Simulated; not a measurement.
# antimonene 3 layers, AB: dipole of the cell against applied field, fitted and tested on a withheld row

System: antimonene 3 layers, AB, 6 Sb in the cell. Cell as run: a = 4.147, b = 4.147, c = 28.915 Å, angles 90.0, 90.0, 120.0°, 6 atoms. From the study “3-layer antimonene (AB) in a perpendicular field”.

Method: plane-wave DFT, PBE-D3(BJ), built-in PAW (set soft_1); response to a field along the normal, atoms held; PAW set soft_1. The program's warnings: xc potential rough in thin density. There is no gap over 0.03 eV, with or without the field. The field series itself is without spin-orbit coupling.

Results; the value marked ? is withheld:

| applied field (V/Å) | dipole of the cell (e·Å) |
| --- | --- |
| -0.2 | -0.2245 |
| -0.1 | -0.1140 |
| 0 | -0.0037 |
| 0.1 | ? |
| 0.2 | 0.2165 |
| 0.35 | 0.3816 |

**Question.** Fit the rows given and predict the dipole of the cell at applied field = 0.1 V/Å.

**Law.** In a weak field the induced dipole is proportional to the field, so the points should lie on a straight line whose intercept is the permanent dipole. In symbols, p = c0 + c1 F, with dipole of the cell in e·Å.

**Fit.** Least squares on 5 rows: the means are 0.05 for F and 0.05118 for the value; the sums about the means are Sxx = 0.2 and Sxy = 0.220365. So c1 = Sxy/Sxx = 1.10183 and c0 = 0.05118 − c1 × 0.05 = -0.0039112.

| applied field (V/Å) | computed | fit | computed − fit |
| --- | --- | --- | --- |
| -0.2 | -0.2245 | -0.22428 | -0.00022 |
| -0.1 | -0.1140 | -0.11409 | 0.00009 |
| 0 | -0.0037 | -0.00391 | 0.00021 |
| 0.2 | 0.2165 | 0.21645 | 0.00005 |
| 0.35 | 0.3816 | 0.38173 | -0.00013 |

The slope, 1.1 e Å²/V, is the response of the cell; times 14.40 eV Å it is a polarisability volume α of 15.9 Å³. Over the cell's area of 14.89 Å², 4πα/A = 13.4 Å, which in a slab model is d (1 − 1/ε).

**Prediction.** At applied field = 0.1 V/Å the law predicts 0.10627 e·Å. The computed value is 0.1065 e·Å, 0.00023 above the prediction (0.2 % of it). The row lies between fitted rows, so this is an interpolation. The miss is 1.5 times the rms residual of the fit, 0.00016.

Measured cost of this study's runs, whether or not they are used above (PBE-D3(BJ), Sb, 6 atoms, k-mesh 12×12×1, cutoff 420 eV), all on 4 threads of Arm Neoverse V2, shared host:

| run | runs | wall time |
| --- | --- | --- |
| SCF, bands and DOS | 2 | 33 s each |
| SCF and bands | 4 | 24 to 25 s each |

[Hosts, paths, dates, database ids (printed as entryN), source tags and the programs' standing remarks are cut or masked in the printed files.]

[Maps of the electrostatic potential energy from the program leave out the sawtooth potential of an applied field or a dipole correction, so their vacuum need not be flat; planar profiles and work functions include it.]
